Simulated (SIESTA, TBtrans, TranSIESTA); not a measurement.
# Transport through Rh(111) with the stacking steps -, first of a series, part 2 of 4

How does the conductance change along a series of junctions, the first being Rh(111) with the stacking steps -? The current runs along the third cell vector; the first and last atoms are layers of the leads.

SIESTA 5.4.2, TranSIESTA 5.4.2 and TBtrans 5.4.2; PBE, numerical atomic orbitals (DZP), PseudoDojo norm-conserving files converted to PSML; Green functions with half-infinite leads (the session's first sound run).

So far. Step 2 (The electrode): SIESTA lists orbital radii in bohr. The longest on the lead's atoms, 7.30 bohr, is 3.86 Å, so two such orbitals overlap up to 7.72 Å; the nearest atoms of layers two apart are 8.98 Å apart. The projectors of the pseudopotentials let the Hamiltonian reach a little farther than the overlap. Step 3 (The junction at zero bias, 14 atoms, case reversed …): The open region is not held to a fixed charge; it ends 4.3e-4 electron over neutrality, which is small.

## Step 4: T(E) at 0 V, 14 atoms, case reversed stacking steps 1

This step: PBE, numerical atomic orbitals (DZP), PseudoDojo norm-conserving files converted to PSML; open system by non-equilibrium Green functions (TBtrans 5.4.2).

T(E) comes from the Green function of the saved Hamiltonian with both leads attached, energy by energy.

Input file TBT.fdf:

```
TS.Voltage 0 eV
%block TBT.k
  18 0 0 0.0
  0 18 0 0.0
  0 0 1 0.0
%endblock TBT.k
%block TBT.Contour.line
  from -1.02 eV to 1.02 eV
  delta 0.04 eV
  method mid-rule
%endblock TBT.Contour.line
TBT.T.Bulk true
TBT.DOS.Gf true
TBT.T.Eig 0
TBT.Elecs.Eta 0.0001 eV
%include DEV.fdf
```

Command:

```
> OMP_NUM_THREADS=1 mpirun -n 4 tbtrans TBT.fdf > s0.tbt0.out
```

Log:

```text
[set-up: chosen lines alone; mixer, timer, moment and ruler lines and repeats of a warning are left out throughout]
                           *  WELCOME TO TBtrans  *
reinit: Reading from file TBT.fdf
reinit: System Label: DEV
tbt: Number of transport k-points = 164
tbt: Electronic temperature (reference)             =  300.0000 K
tbt: No applied bias
tbt:           >> Electrodes <<
tbt: >> Left
tbt:   Chemical shift                               =    0.000000 eV
tbt:   Electronic temperature                       =  300.000000 K
tbt:   Electrode self-energy imaginary Eta          =  0.1000E-03 eV
tbt: >> Right
tbt:   Chemical shift                               =    0.000000 eV
tbt:   Electronic temperature                       =  300.000000 K
tbt:   Electrode self-energy imaginary Eta          =  0.1000E-03 eV
ts:              >> TBtrans contour <<
 Left principal cell is perfect!
 Right principal cell is perfect!
Region (8): [A]-device
  [ 4 -- 11 ]
  [ 1 -- 3 ]
  [ 4 -- 6 ]
  [ 12 -- 14 ]
  [ 9 -- 11 ]
Region (4): [TRI] device region
tbt: [memory] sum of electrode and sparse: 5.585 MB
tbt: Estimated file size of DEV.TBT.nc: 8.592 MB
[...]
Currents (ensure entire Fermi function window):
Left -> Right, V [V] / I [A]:  0.00000     V /  0.00000     A
Left -> Right, V [V] / P [W]:  0.00000     V /  0.00000     W
```

It took 65 s on 4 MPI ranks of Intel Xeon Platinum 8375C at 2.90GHz (Ice Lake), shared host; peak memory 0.2 GiB.

This step gave:

| Quantity | Value |
| --- | --- |
| transmission at the Fermi level | 1.497 |
| open channels of the lead | 1.777 |
| conductance | 1.503 G₀ |
| conductance per area | 1.83e15 S/m² |
| thermopower | -4.530 μV/K |

One spin. Transmission against energy, zero at the Fermi level:

| energy (eV) | transmission |
| --- | --- |
| -1.000 | 1.31 |
| -0.920 | 1.36 |
| -0.880 | 1.34 |
| -0.800 | 1.36 |
| -0.720 | 1.34 |
| -0.640 | 1.26 |
| -0.600 | 1.30 |
| -0.520 | 1.41 |
| -0.440 | 1.47 |
| -0.360 | 1.38 |
| -0.320 | 1.40 |
| -0.240 | 1.32 |
| -0.160 | 1.29 |
| -0.120 | 1.38 |
| -0.040 | 1.48 |
| 0.000 | 1.50 |
| 0.040 | 1.54 |
| 0.120 | 1.60 |
| 0.160 | 1.57 |
| 0.200 | 1.62 |
| 0.240 | 1.52 |
| 0.320 | 1.53 |
| 0.360 | 1.33 |
| 0.440 | 1.15 |
| 0.520 | 0.939 |
| 0.600 | 0.759 |
| 0.640 | 0.711 |
| 0.720 | 0.546 |
| 0.800 | 0.486 |
| 0.880 | 0.507 |
| 0.920 | 0.517 |
| 1.000 | 0.510 |

At the mean Fermi level; k in fractions of b1, b2. Transmission by k, the first 40 of 164 rows:

| k1 | k2 | weight | t |
| --- | --- | --- | --- |
| -0.4444 | 3.08e-17 | 0.006173 | 2.896 |
| -0.3889 | 2.11e-17 | 0.006173 | 1.815 |
| -0.3333 | 1.52e-17 | 0.006173 | 1.954 |
| -0.2778 | 5.52e-18 | 0.006173 | 1.958 |
| -0.2222 | 1.54e-17 | 0.006173 | 1.947 |
| -0.1667 | 7.61e-18 | 0.006173 | 1.905 |
| -0.1111 | 7.70e-18 | 0.006173 | 1.815 |
| -0.05556 | 3.85e-18 | 0.006173 | 1.672 |
| 0 | 0 | 0.003086 | 2.305 |
| 0.5 | -1.33e-18 | 0.003086 | 2.974 |
| -0.4444 | 0.05556 | 0.006173 | 1.692 |
| -0.3889 | 0.05556 | 0.006173 | 1.467 |
| -0.3333 | 0.05556 | 0.006173 | 2.934 |
| -0.2778 | 0.05556 | 0.006173 | 1.84 |
| -0.2222 | 0.05556 | 0.006173 | 1.868 |
| -0.1667 | 0.05556 | 0.006173 | 1.872 |
| -0.1111 | 0.05556 | 0.006173 | 1.847 |
| -0.05556 | 0.05556 | 0.006173 | 1.781 |
| 0 | 0.05556 | 0.006173 | 1.672 |
| 0.05556 | 0.05556 | 0.006173 | 1.672 |
| 0.1111 | 0.05556 | 0.006173 | 1.781 |
| 0.1667 | 0.05556 | 0.006173 | 1.847 |
| 0.2222 | 0.05556 | 0.006173 | 1.872 |
| 0.2778 | 0.05556 | 0.006173 | 1.868 |
| 0.3333 | 0.05556 | 0.006173 | 1.84 |
| 0.3889 | 0.05556 | 0.006173 | 2.933 |
| 0.4444 | 0.05556 | 0.006173 | 1.467 |
| 0.5 | 0.05556 | 0.006173 | 1.692 |
| -0.4444 | 0.1111 | 0.006173 | 0.9844 |
| -0.3889 | 0.1111 | 0.006173 | 1.329 |
| -0.3333 | 0.1111 | 0.006173 | 1.28 |
| -0.2778 | 0.1111 | 0.006173 | 1.594 |
| -0.2222 | 0.1111 | 0.006173 | 1.528 |
| -0.1667 | 0.1111 | 0.006173 | 1.703 |
| -0.1111 | 0.1111 | 0.006173 | 1.799 |
| -0.05556 | 0.1111 | 0.006173 | 1.847 |
| 0 | 0.1111 | 0.006173 | 1.815 |
| 0.05556 | 0.1111 | 0.006173 | 1.781 |
| 0.1111 | 0.1111 | 0.006173 | 1.815 |
| 0.1667 | 0.1111 | 0.006173 | 1.847 |

Mulliken DOS an atom, one spin over height of the atomic layer and energy from the Fermi level.

Ten even steps from '0' (0.14 states/eV) to '9' (1.24 states/eV), each cell a mean:
```
10000010
10000111
32112334
43333443
66776555
88998888
98778899
88888889
77777777
66666655
56666555
45665445
44554344
34444334
45555455
54554555
44444444
43333444
44334444
44334434
54334555
64334656
```
Columns: height of the atomic layer (Å) from 7.74 to 23.2; rows upwards: energy from the Fermi level (eV) from -1 to 1.

One spin. The open channels of the lead by energy, zero at the Fermi level:

| energy (eV) | open channels of the lead |
| --- | --- |
| -1.000 | 1.88 |
| -0.920 | 1.92 |
| -0.800 | 1.72 |
| -0.720 | 1.68 |
| -0.600 | 1.74 |
| -0.520 | 1.78 |
| -0.440 | 1.85 |
| -0.320 | 1.76 |
| -0.240 | 1.68 |
| -0.160 | 1.67 |
| -0.040 | 1.78 |
| 0.000 | 1.78 |
| 0.040 | 1.91 |
| 0.160 | 1.89 |
| 0.240 | 1.91 |
| 0.320 | 2.05 |
| 0.440 | 1.96 |
| 0.520 | 1.54 |
| 0.600 | 1.26 |
| 0.720 | 0.965 |
| 0.800 | 0.946 |
| 0.920 | 0.583 |
| 1.000 | 0.620 |

One spin; device region. Table of density of states, device by energy, zero at the Fermi level; read off at these points:

| energy (eV) | density of states, device (states/eV) |
| --- | --- |
| -1.000 | 6.00 |
| -0.920 | 5.63 |
| -0.880 | 5.01 |
| -0.800 | 4.28 |
| -0.720 | 5.09 |
| -0.640 | 4.63 |
| -0.600 | 4.82 |
| -0.520 | 5.21 |
| -0.440 | 5.34 |
| -0.400 | 5.96 |
| -0.360 | 5.79 |
| -0.320 | 5.06 |
| -0.280 | 6.74 |
| -0.240 | 4.48 |
| -0.160 | 4.57 |
| -0.120 | 5.89 |
| -0.040 | 6.19 |
| 0.000 | 5.63 |
| 0.040 | 6.37 |
| 0.120 | 6.86 |
| 0.160 | 6.50 |
| 0.240 | 7.29 |
| 0.320 | 8.22 |
| 0.360 | 9.74 |
| 0.440 | 9.01 |
| 0.480 | 9.62 |
| 0.520 | 8.69 |
| 0.600 | 6.91 |
| 0.640 | 5.72 |
| 0.720 | 4.20 |
| 0.800 | 3.40 |
| 0.880 | 2.29 |
| 0.920 | 1.59 |
| 1.000 | 1.59 |

The conductance is 1.50 G0. By hand: With G0 = 2e²/h = 77.48 µS, G = 1.50 × 77.48 µS = 116 µS, a resistance of 8.58 kΩ a cell. Mott's formula S = −(π²k²T/3e) d ln T/dE has the factor 7.33 µV/K × eV at 300 K; T(−0.05 eV) = 1.464 and T(+0.05 eV) = 1.554 give a slope of 0.591 per eV and S ≈ -4.33 µV/K, against -4.53 from the full integral. Per area that is a resistance of 5.5e-4 Ω µm², or 0.0954 fΩ m² once the contact resistance of the lead's 1.822 channels (thermal mean) is taken off.

## Step 5: Self-consistent junction, 0 V, 16 atoms, case reversed stacking steps 2

This step: PBE, numerical atomic orbitals (DZP), PseudoDojo norm-conserving files converted to PSML; open system by non-equilibrium Green functions (TranSIESTA 5.4.2).

System of this step: Rh(111) with the stacking steps - -. The cell holds 16 atoms: 16 Rh. Cell: a = 2.708 Å, b = 2.708 Å, c = 35.380 Å, α = 90.0°, β = 90.0°, γ = 60.0°. Regions: left electrode layer, 3 atoms (3 Rh); scattering region, 10 atoms (10 Rh); right electrode layer, 3 atoms (3 Rh). The structure's axis is c.

Changed here: reversed stacking steps 2.

Input file DEV.fdf:

```
SystemLabel DEV
NumberOfAtoms 16
NumberOfSpecies 1
%block ChemicalSpeciesLabel
  1 45 Rh
%endblock ChemicalSpeciesLabel
LatticeConstant 1.0 Ang
%block LatticeVectors
  2.708219 0.000000 0.000000
  1.354109 2.345386 0.000000
  0.000000 0.000000 35.380024
%endblock LatticeVectors
AtomicCoordinatesFormat Ang
%block AtomicCoordinatesAndAtomicSpecies
  0.000000 0.000000 1.105626 1
  1.354109 0.781795 3.316877 1
  2.708219 1.563591 5.528129 1
  0.000000 0.000000 7.739380 1
  1.354109 0.781795 9.950632 1
  2.708219 1.563591 12.161883 1
  1.354109 0.781795 14.373135 1
  0.000000 0.000000 16.584386 1
  1.354109 0.781795 18.795638 1
  2.708219 1.563591 21.006890 1
  0.000000 0.000000 23.218141 1
  1.354109 0.781795 25.429393 1
  2.708219 1.563591 27.640644 1
  0.000000 0.000000 29.851896 1
  1.354109 0.781795 32.063147 1
  2.708219 1.563591 34.274399 1
%endblock AtomicCoordinatesAndAtomicSpecies
XC.Functional GGA
XC.Authors PBE
PAO.BasisSize DZP
PAO.EnergyShift 0.01 Ry
PAO.SplitNorm 0.15
Mesh.Cutoff 300 Ry
ElectronicTemperature 300 K
Spin non-polarized
MaxSCFIterations 200
SCF.MustConverge true
SCF.DM.Tolerance 0.002
SCF.H.Tolerance 0.03 eV
TS.SCF.DM.Tolerance 0.0001
TS.SCF.H.Tolerance 2.205e-04 Ry
SCF.Mixer.Method Pulay
SCF.Mixer.Weight 0.05
SCF.Mixer.History 10
WriteMullikenPop 1
%block kgrid.MonkhorstPack
  10 0 0 0.0
  0 10 0 0.0
  0 0 2 0.0
%endblock kgrid.MonkhorstPack
%block TS.Elecs
  Left
  Right
%endblock TS.Elecs
%block TS.Elec.Left
  HS ELEC.TSHS
  DM-init bulk
  chemical-potential Left
  semi-inf-direction -A3
  electrode-position 1
  bulk true
  Eta 0.0001 eV
  Out-of-core true
  tbt.Out-of-core false
%endblock TS.Elec.Left
%block TS.Elec.Right
  HS ELEC.TSHS
  DM-init bulk
  chemical-potential Right
  semi-inf-direction +A3
  electrode-position end -1
  bulk true
  Eta 0.0001 eV
  Out-of-core true
  tbt.Out-of-core false
%endblock TS.Elec.Right
%block TS.ChemPots
  Left
  Right
%endblock TS.ChemPots
%block TS.ChemPot.Left
  mu V/2
  contour.eq
    begin
      C-Left
      T-Left
    end
%endblock TS.ChemPot.Left
%block TS.Contour.C-Left
  part circle
  from -100.0 eV + V/2 to -10 kT + V/2
  points 40
  method g-legendre
%endblock TS.Contour.C-Left
%block TS.Contour.T-Left
  part tail
  from prev to inf
  points 10
  method g-fermi
%endblock TS.Contour.T-Left
%block TS.ChemPot.Right
  mu -V/2
  contour.eq
    begin
      C-Right
      T-Right
    end
%endblock TS.ChemPot.Right
%block TS.Contour.C-Right
  part circle
  from -100.0 eV - V/2 to -10 kT - V/2
  points 40
  method g-legendre
%endblock TS.Contour.C-Right
%block TS.Contour.T-Right
  part tail
  from prev to inf
  points 10
  method g-fermi
%endblock TS.Contour.T-Right
TS.Elecs.Neglect.Principal true
TS.Contours.Eq.Pole 2.5 eV
%block TS.Contours.nEq
  neq
%endblock TS.Contours.nEq
%block TS.Contour.nEq.neq
  part line
  from -|V|/2 - 5 kT to |V|/2 + 5 kT
  delta 0.02 eV
  method mid-rule
%endblock TS.Contour.nEq.neq
Diag.ParallelOverK true
SaveElectrostaticPotential true
DM.UseSaveDM true
SolutionMethod transiesta
TS.Voltage 0 eV
TS.SCF.dQ.Converge false
TS.Contours.nEq.Eta 0.005 eV
```

Command:

```
> OMP_NUM_THREADS=1 mpirun -n 4 siesta DEV.fdf > s1.scf0.out
```

Log:

```text
[...]
initatomlists: Number of atoms, orbitals, and projectors:     16   304   288
siesta: k-grid: Number of k-points = 116
ts: Voltage                                         =    0.0000 Volts
Attempting to read DM, EDM from TSDE file... Failed...
Attempting to read DM from file... Failed...
InitMesh: MESH = 30 x 30 x 384 = 345600
[...]
iscf     Eharris(eV)        E_KS(eV)     FreeEng(eV)     dDmax    Ef(eV) dHmax(eV)
[...]
ts-scf:   33   -58522.396621   -58522.391049   -58522.391049  0.000173 -4.412722  0.004984
[...]
ts-scf:   35   -58522.392783   -58522.389720   -58522.389720  0.000112 -4.412722  0.002756
ts-q:   169.492    50.493     0.508    50.493     0.507 -0.108E-03
ts-scf:   36   -58522.386211   -58522.388013   -58522.388013  0.000019 -4.412722  0.000758
[...]
SCF Convergence by DM+H criterion
max |DM_out - DM_in|         :     0.0000185868
max |H_out - H_in|      (eV) :     0.0007578725
     Q(TS) - Q(dev)          :    -0.0001080065
SCF cycle converged after 36 iterations
Total charge                  [Q]  :    271.99989
Excess charge                [dQ]  : -1.08007E-04
siesta:         Total =  -51050.545621
siesta:         Fermi =      -4.412722
Job completed
```

Wall time 7.4 min (4 MPI ranks); peak memory 1 GiB.

The open region is not held to a fixed charge; it ends 1.1e-4 electron under neutrality, which is small.

## Step 6: T(E) at 0 V, 16 atoms, case reversed stacking steps 2

This step: PBE, numerical atomic orbitals (DZP), PseudoDojo norm-conserving files converted to PSML; open system by non-equilibrium Green functions (TBtrans 5.4.2).

TBT.fdf is that of step 4.

Command:

```
> OMP_NUM_THREADS=1 mpirun -n 4 tbtrans TBT.fdf > s1.tbt0.out
```

Log:

```text
[set-up: chosen lines alone; mixer, timer, moment and ruler lines and repeats of a warning are left out throughout]
                           *  WELCOME TO TBtrans  *
reinit: Reading from file TBT.fdf
reinit: System Label: DEV
tbt: Number of transport k-points = 164
tbt: Electronic temperature (reference)             =  300.0000 K
tbt: No applied bias
tbt:           >> Electrodes <<
tbt: >> Left
tbt:   Chemical shift                               =    0.000000 eV
tbt:   Electronic temperature                       =  300.000000 K
[...]
tbt:   Electronic temperature                       =  300.000000 K
tbt:   Electrode self-energy imaginary Eta          =  0.1000E-03 eV
ts:              >> TBtrans contour <<
 Left principal cell is perfect!
 Right principal cell is perfect!
Region (10): [A]-device
  [ 4 -- 13 ]
  [ 1 -- 3 ]
  [ 4 -- 6 ]
  [ 14 -- 16 ]
  [ 11 -- 13 ]
Region (5): [TRI] device region
tbt: [memory] sum of electrode and sparse: 6.216 MB
tbt: Estimated file size of DEV.TBT.nc: 9.805 MB
[...]
Currents (ensure entire Fermi function window):
Left -> Right, V [V] / I [A]:  0.00000     V /  0.00000     A
Left -> Right, V [V] / P [W]:  0.00000     V /  0.00000     W
```

It took 70 s on 4 MPI ranks; peak memory 0.21 GiB.

One spin. The transmission by energy, zero at the Fermi level:

| energy (eV) | transmission |
| --- | --- |
| -1.000 | 1.36 |
| -0.920 | 1.42 |
| -0.800 | 1.31 |
| -0.720 | 1.30 |
| -0.600 | 1.32 |
| -0.520 | 1.42 |
| -0.440 | 1.49 |
| -0.320 | 1.45 |
| -0.240 | 1.46 |
| -0.160 | 1.45 |
| -0.040 | 1.55 |
| 0.000 | 1.55 |
| 0.040 | 1.61 |
| 0.120 | 1.72 |
| 0.160 | 1.68 |
| 0.240 | 1.57 |
| 0.320 | 1.53 |
| 0.440 | 1.22 |
| 0.520 | 0.995 |
| 0.600 | 0.853 |
| 0.720 | 0.667 |
| 0.800 | 0.545 |
| 0.920 | 0.479 |
| 1.000 | 0.534 |

The conductance is 1.57 G0, 4.7 % over that of the case reversed stacking steps 1. Per area that is a resistance of 5.2e-4 Ω µm², or 0.0711 fΩ m² once the contact resistance of the lead's 1.822 channels (thermal mean) is taken off.

## Step 7: Self-consistent junction, 0 V, 15 atoms, case reversed stacking steps 3

This step: PBE, numerical atomic orbitals (DZP), PseudoDojo norm-conserving files converted to PSML; open system by non-equilibrium Green functions (TranSIESTA 5.4.2).

System of this step: Rh(111) with the stacking steps - - -. The cell holds 15 atoms: 15 Rh. Cell: a = 2.708 Å, b = 2.708 Å, c = 33.169 Å, α = 90.0°, β = 90.0°, γ = 60.0°. Regions: left electrode layer, 3 atoms (3 Rh); scattering region, 9 atoms (9 Rh); right electrode layer, 3 atoms (3 Rh). The structure's axis is c.

Changed here: reversed stacking steps 3.

DEV.fdf: that of step 5 with these lines changed.

```diff
@@ -1,3 +1,3 @@
 SystemLabel DEV
-NumberOfAtoms 16
+NumberOfAtoms 15
 NumberOfSpecies 1
@@ -10,3 +10,3 @@
   1.354109 2.345386 0.000000
-  0.000000 0.000000 35.380024
+  0.000000 0.000000 33.168773
 %endblock LatticeVectors
@@ -22,10 +22,9 @@
   0.000000 0.000000 16.584386 1
-  1.354109 0.781795 18.795638 1
-  2.708219 1.563591 21.006890 1
-  0.000000 0.000000 23.218141 1
-  1.354109 0.781795 25.429393 1
-  2.708219 1.563591 27.640644 1
-  0.000000 0.000000 29.851896 1
-  1.354109 0.781795 32.063147 1
-  2.708219 1.563591 34.274399 1
+  2.708219 1.563591 18.795638 1
+  0.000000 0.000000 21.006890 1
+  1.354109 0.781795 23.218141 1
+  2.708219 1.563591 25.429393 1
+  0.000000 0.000000 27.640644 1
+  1.354109 0.781795 29.851896 1
+  2.708219 1.563591 32.063147 1
 %endblock AtomicCoordinatesAndAtomicSpecies
```

Command:

```
> OMP_NUM_THREADS=1 mpirun -n 4 siesta DEV.fdf > s2.scf0.out
```

Log:

```text
[...]
initatomlists: Number of atoms, orbitals, and projectors:     15   285   270
siesta: k-grid: Number of k-points = 116
ts: Voltage                                         =    0.0000 Volts
Attempting to read DM, EDM from TSDE file... Failed...
Attempting to read DM from file... Failed...
InitMesh: MESH = 30 x 30 x 360 = 324000
[...]
iscf     Eharris(eV)        E_KS(eV)     FreeEng(eV)     dDmax    Ef(eV) dHmax(eV)
[...]
ts-scf:   17   -55331.758705   -55331.758885   -55331.758885  0.000047 -4.403109  0.005155
[...]
ts-scf:   19   -55331.751530   -55331.753633   -55331.753633  0.000025 -4.403109  0.003746
ts-q:   152.493    50.493     0.509    50.493     0.506  0.690E-03
ts-scf:   20   -55331.757708   -55331.755670   -55331.755670  0.000028 -4.403109  0.002885
[...]
SCF Convergence by DM+H criterion
max |DM_out - DM_in|         :     0.0000276709
max |H_out - H_in|      (eV) :     0.0028852516
     Q(TS) - Q(dev)          :     0.0006895296
SCF cycle converged after 20 iterations
Total charge                  [Q]  :    255.00069
Excess charge                [dQ]  :  6.89530E-04
siesta:         Total =  -47859.913288
siesta:         Fermi =      -4.403109
Job completed
```

Run time: 4.4 min. Hardware: 4 MPI ranks; peak memory 1 GiB.

The open region is not held to a fixed charge; it ends 6.9e-4 electron over neutrality, which is small.

## Step 8: T(E) at 0 V, 15 atoms, case reversed stacking steps 3

This step: PBE, numerical atomic orbitals (DZP), PseudoDojo norm-conserving files converted to PSML; open system by non-equilibrium Green functions (TBtrans 5.4.2).

TBT.fdf is that of step 6.

Command:

```
> OMP_NUM_THREADS=1 mpirun -n 4 tbtrans TBT.fdf > s2.tbt0.out
```

Log:

```text
[set-up: chosen lines alone; mixer, timer, moment and ruler lines and repeats of a warning are left out throughout]
                           *  WELCOME TO TBtrans  *
reinit: Reading from file TBT.fdf
reinit: System Label: DEV
tbt: Number of transport k-points = 164
tbt: Electronic temperature (reference)             =  300.0000 K
tbt: No applied bias
tbt:           >> Electrodes <<
tbt: >> Left
tbt:   Chemical shift                               =    0.000000 eV
tbt:   Electronic temperature                       =  300.000000 K
[...]
tbt:   Electronic temperature                       =  300.000000 K
tbt:   Electrode self-energy imaginary Eta          =  0.1000E-03 eV
ts:              >> TBtrans contour <<
 Left principal cell is perfect!
 Right principal cell is perfect!
Region (9): [A]-device
  [ 4 -- 12 ]
  [ 1 -- 3 ]
  [ 4 -- 6 ]
  [ 13 -- 15 ]
  [ 10 -- 12 ]
Region (4): [TRI] device region
tbt: [memory] sum of electrode and sparse: 5.900 MB
tbt: Estimated file size of DEV.TBT.nc: 9.199 MB
[...]
Currents (ensure entire Fermi function window):
Left -> Right, V [V] / I [A]:  0.00000     V /  0.00000     A
Left -> Right, V [V] / P [W]:  0.00000     V /  0.00000     W
```

The job ended after 69 s (4 MPI ranks; peak memory 0.2 GiB).

One spin. The transmission by energy, zero at the Fermi level:

| energy (eV) | transmission |
| --- | --- |
| -1.000 | 1.19 |
| -0.960 | 1.22 |
| -0.880 | 1.20 |
| -0.840 | 1.20 |
| -0.800 | 1.22 |
| -0.720 | 1.23 |
| -0.680 | 1.26 |
| -0.640 | 1.29 |
| -0.560 | 1.34 |
| -0.520 | 1.41 |
| -0.440 | 1.52 |
| -0.400 | 1.47 |
| -0.360 | 1.43 |
| -0.280 | 1.42 |
| -0.240 | 1.41 |
| -0.200 | 1.41 |
| -0.120 | 1.35 |
| -0.080 | 1.39 |
| -0.040 | 1.41 |
| 0.000 | 1.44 |
| 0.040 | 1.46 |
| 0.080 | 1.50 |
| 0.120 | 1.54 |
| 0.200 | 1.54 |
| 0.240 | 1.46 |
| 0.280 | 1.50 |
| 0.360 | 1.35 |
| 0.400 | 1.30 |
| 0.440 | 1.29 |
| 0.520 | 1.02 |
| 0.560 | 0.834 |
| 0.640 | 0.708 |
| 0.680 | 0.662 |
| 0.720 | 0.551 |
| 0.800 | 0.477 |
| 0.840 | 0.481 |
| 0.880 | 0.475 |
| 0.960 | 0.493 |
| 1.000 | 0.501 |

The conductance is 1.44 G0, 4.4 % under that of the case reversed stacking steps 1. Per area that is a resistance of 5.7e-4 Ω µm², or 0.120 fΩ m² once the contact resistance of the lead's 1.822 channels (thermal mean) is taken off.

(Part 2 of 4 ends here.)

[Logs are printed without paths, hosts, clocks, repeated set-up lines and the standing remarks that a program may print on its own settings, such as how far it seeks lower states.]

[Hosts, paths, dates, database ids (printed as entryN), source tags and the programs' standing remarks are cut or masked in the printed files.]

[The hand estimate by Mott's formula is printed only where it lies within 25 % of the full integral.]
